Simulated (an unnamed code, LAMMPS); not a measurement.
# Glassy 52SiO2-22K2O-22Na2O-4BeO (mol %) (80 atoms) in motion, part 3 of 3

Wanted: a short trajectory of glassy 52SiO2-22K2O-22Na2O-4BeO (mol %) (80 atoms) with its pair distributions.

unnamed code; Kohn-Sham DFT, PBE, PAW (set soft_2), plane waves.

The cell: 14 Si, 12 K, 12 Na, 1 Be and 41 O. The quench rate of 200 K/ps far exceeds what a furnace or splat quench reaches. The network of bonds at the start is that of the classical potential that made the cell. The Brillouin zone is sampled at Γ only, in a cell whose shortest periodic width is 11 Å.

So far, density (g/cm³): step 4 (local order late in the run) 2.54.

### Step 5. Single point at the last frame (continued)

Density of states as counts of states in windows of 1 eV (from the Fermi level), total and the larger projections:

```tsv
from (eV)	to (eV)	total	O p	Si p
-10	-9	4.4	2.9	0.3
-9	-8	7.8	5.3	0.7
-8	-7	8.2	5.9	1.1
-7	-6	10.0	7.5	1.4
-6	-5	10.6	8.1	1.3
-5	-4	32.7	25.9	3.1
-4	-3	39.2	33.5	2.4
-3	-2	44.2	39.7	1.6
-2	-1	59.7	55.8	1.3
-1	0	28.0	26.9	0.2
0	1	1.3	1.3	0.0
1	2	0.0	0.0	0.0
2	3	1.0	0.0	0.0
3	4	1.0	0.0	0.0
4	5	8.2	0.9	0.4
```

With fixed occupations the program's Fermi level is the highest filled level; weight inside the gap is the broadening of levels at its edges.

Between -26 and -10 eV lie 226 more states.

The stored curve holds about 472 of the 520 electrons; the rest, give or take the few that broadening carries across the Fermi level, lie in deeper levels below its range.

The levels nearest the highest filled one (over half full), pooled over k-points and spins:

```tsv
level less the highest filled one (eV)	occupation
-0.663	2
-0.481	2
-0.415	2
-0.354	2
-0.319	2
0	2
2.96	0
4.50	0
4.56	0
4.71	0
4.89	0
5.01	0
```

Valence density in the ac plane at fractional y = 0.274, with atoms of Si and K and Na and Be and O within 0.2 Å of it. It is the smooth field of the valence electrons, not physical close to the nuclei.

Values in units of 1e0 e/Å³, 13 rows by 16 columns, each cell a mean:
```
0.1 0.0 0.1 0.0 0.0 0.0 0.1 0.1 0.0 0.0 0.0 0.0 0.1 0.4 1.0 0.5
0.1 0.0 0.0 0.0 0.0 0.1 0.1 0.1 0.0 0.3 1.2 0.7 0.1 0.7 3.3 1.6
0.3 0.3 0.1 0.0 0.1 0.9 2.9 0.9 0.1 1.1 3.7 2.4 0.2 0.2 0.7 0.5
1.4 3.3 0.9 0.1 0.1 1.0 3.4 1.0 0.1 0.3 1.1 0.7 0.2 0.4 0.4 0.3
0.7 1.8 0.6 0.1 0.1 0.2 0.3 0.2 0.2 0.1 0.1 0.1 0.4 2.3 1.3 0.3
0.1 0.1 0.1 0.1 0.1 0.1 0.1 0.4 1.2 0.7 0.1 0.1 0.3 0.8 0.5 0.1
0.2 0.2 4.4 3.6 0.1 0.0 0.0 0.2 0.6 0.4 0.4 1.2 0.9 0.3 0.3 0.4
0.6 0.2 4.9 4.0 0.1 0.0 0.0 0.2 0.4 0.2 0.7 2.5 1.4 0.3 0.6 1.6
0.2 0.0 0.1 0.1 0.2 0.2 0.3 2.0 4.3 0.9 0.2 0.3 0.2 0.1 0.2 0.5
0.0 0.0 0.0 0.2 0.5 0.4 0.3 1.6 2.9 0.6 0.1 0.0 0.0 0.0 0.0 0.0
0.0 0.1 0.1 0.1 0.2 0.3 0.6 0.5 0.2 0.1 0.0 0.1 0.6 0.7 0.1 0.0
0.1 0.7 1.1 0.2 0.1 0.7 4.3 2.6 0.2 0.0 0.0 0.3 3.5 3.9 0.5 0.1
0.1 0.5 0.8 0.2 0.1 0.4 2.2 1.3 0.1 0.0 0.0 0.1 0.8 1.1 0.4 0.1
```
Columns run along a (10.6 Å), rows up along c (10.6 Å). Atoms in or near the plane, at fractional coordinates: Si at (0.38, 0.23), K at (0.66, 0.80), Na at (0.17, 0.45), Be at (0.58, 0.43), O at (0.51, 0.31), O at (0.42, 0.08), O at (0.40, 0.76), O at (0.81, 0.10).

Electrostatic potential energy in the ac plane at fractional y = 0.274, with atoms of Si and K and Na and Be and O within 0.2 Å of it. With pseudopotentials it is smooth inside the atoms' cores, unlike the true potential.

Ten even steps from '0' (-38 eV) to '9' (10 eV), each cell a mean:
```
999988999999999999999998754579
999999999999999999999999875469
999999999999999998876789982028
999999999999999997411379995248
899999999985479997200168998777
677899999950039997310378998754
531279999973269998766789998743
741279999998899999999999856776
987899999998889999999999623788
999999999998889889999999756899
999998999999999758999998778999
999865689999999877899986446899
999710168999999853477445336899
899710169999999730165125667865
899875789999999753478668889866
999999999988884127899999999999
999999999854451006999999999999
999999998510033248999999999999
999999998500027899999999999999
998889999741268999999999899999
988778899985348999999983138999
987446899982006999999971017999
987446899994127999999996346789
998777899999889999999998753578
```
Columns run along a (10.6 Å; values clipped at the 3rd and 97th percentile), rows up along c (10.6 Å). Atoms in or near the plane, at fractional coordinates: Si at (0.38, 0.23), K at (0.66, 0.80), Na at (0.17, 0.45), Be at (0.58, 0.43), O at (0.51, 0.31), O at (0.42, 0.08), O at (0.40, 0.76), O at (0.81, 0.10).

Mean Löwdin charges: Be +1.62, K +0.86, Na +0.78, O -0.94, Si +1.58 e (they miss 0.94 % of the electrons, so they add up to more than the cell's charge).

A closer look about O80, which has 6 bonded neighbours where the commonest count for O is 4: 13 atoms, nearest first, numbered in the order of the input, with positions taken from that point.

```tsv
atom	x	y	z	distance (Å)	bonds	Löwdin charge (e)	Fx	Fy	Fz (eV/Å)
O80	0.00	0.00	0.00	0.00	6	-1.02	0.05	-0.24	-0.01
Si13	1.03	-0.72	-1.08	1.66	4	1.52	-1.69	-0.06	-0.73
Na31	-1.59	1.51	0.92	2.38	5	0.77	0.02	-0.60	-0.37
Na30	1.92	0.20	1.61	2.51	4	0.79	-0.19	-0.31	-0.17
Na37	-1.07	-1.60	1.69	2.56	5	0.79	0.03	0.35	-0.04
O74	2.26	-1.28	-0.06	2.60	3	-0.82	0.86	0.32	0.03
O40	1.72	0.38	-2.02	2.68	5	-1.02	1.20	1.05	-0.86
K24	0.78	2.52	-0.81	2.76	6	0.87	0.25	-0.23	-0.08
O68	0.34	-1.87	-2.07	2.81	6	-1.01	0.37	0.64	1.06
K22	-2.19	0.36	-2.05	3.02	7	0.86	0.14	-0.13	0.13
O56	-3.02	-0.50	0.45	3.09	6	-0.98	-0.78	-1.42	0.36
O50	1.01	-1.77	2.79	3.45	5	-0.99	0.05	-1.08	0.62
O45	2.31	2.29	1.35	3.52	4	-1.01	-0.14	0.04	-0.46
```

The column of bonds counts only the pairs O-Si within 2.16 Å, O-K within 3.48 Å, O-Na within 2.98 Å, O-Be within 2.08 Å; other neighbours, such as metal atoms beside each other in a compound, aren't counted, and periodic images can show an atom twice.

### Step 6. Outcome

* mean temperature, second half: 373.9 K
* temperature swing, second half: 54.68 K
* slope of the conserved energy against time, by least squares: -0.3223 meV/atom/ps
* free energy per atom: -857.8481 eV/atom
* pressure: 2.308 GPa
* r.m.s. force component: 0.7199 eV/Å
* gap (highest filled to lowest empty level): 2.96 eV
* wall time of the 2 DFT runs: 16 min

What this shows: Over the second half of 246 fs the temperature averages 374 K, falling from about 438 to 319 K (means over the first and last quarter of that half). The conserved energy stays within 0.18 meV/atom, peak to peak. The mean temperature of 374 K lies well off the 300 K of the input, so the thermostat hasn't yet brought the run to equilibrium. The count of bonds goes from 199 in the first frame to 191 in the last, by one set of cutoffs: 23 pairs passed out of them and 15 came within. The run spans 0.25 ps, too short for its means to be equilibrium values. Counting bonds as in the table, all Be atoms have 3, 42 % of K atoms have 7, 58 % of Na atoms have 5 and 39 % of O atoms have 4 bonded neighbours. Counting bonds to Si alone, not to Be, 37 % of the oxygens join two of these atoms and 63 % one.

Between filled and empty levels lie 2.96 eV (at Γ alone); a semilocal functional tends to put such gaps too low. In a disordered cell it changes from sample to sample, and tail or defect levels can set it.

**Limits.** The network of bonds at the start is that of the classical potential that made the cell; in DFT 23 of its 199 bonded pairs passed out of the cutoffs and 15 came within them. The pressure of 2.3 GPa is that of one thermal frame at a volume set beforehand, without the kinetic term.

Measured cost of this study's runs, whether or not they are used above (K12Na12BeSi14O41, 80 atoms), on shared hosts:

| program | run | level | k-mesh | cutoff | hardware | wall time |
| --- | --- | --- | --- | --- | --- | --- |
| unnamed code | dynamics of 246 steps | PBE | 1×1×1 | 420 eV | 4 threads of AMD EPYC 7R43 (Zen 3) | 16 min |
| unnamed code | SCF and DOS | PBE | 1×1×1 | 420 eV | 4 threads of AMD EPYC 7R43 (Zen 3) | 13 s |

[Logs are printed without paths, hosts, clocks, repeated set-up lines and the standing remarks that a program may print on its own settings, such as how far it seeks lower states.]

[Hosts, paths, dates, database ids (printed as entryN), source tags and the programs' standing remarks are cut or masked in the printed files.]
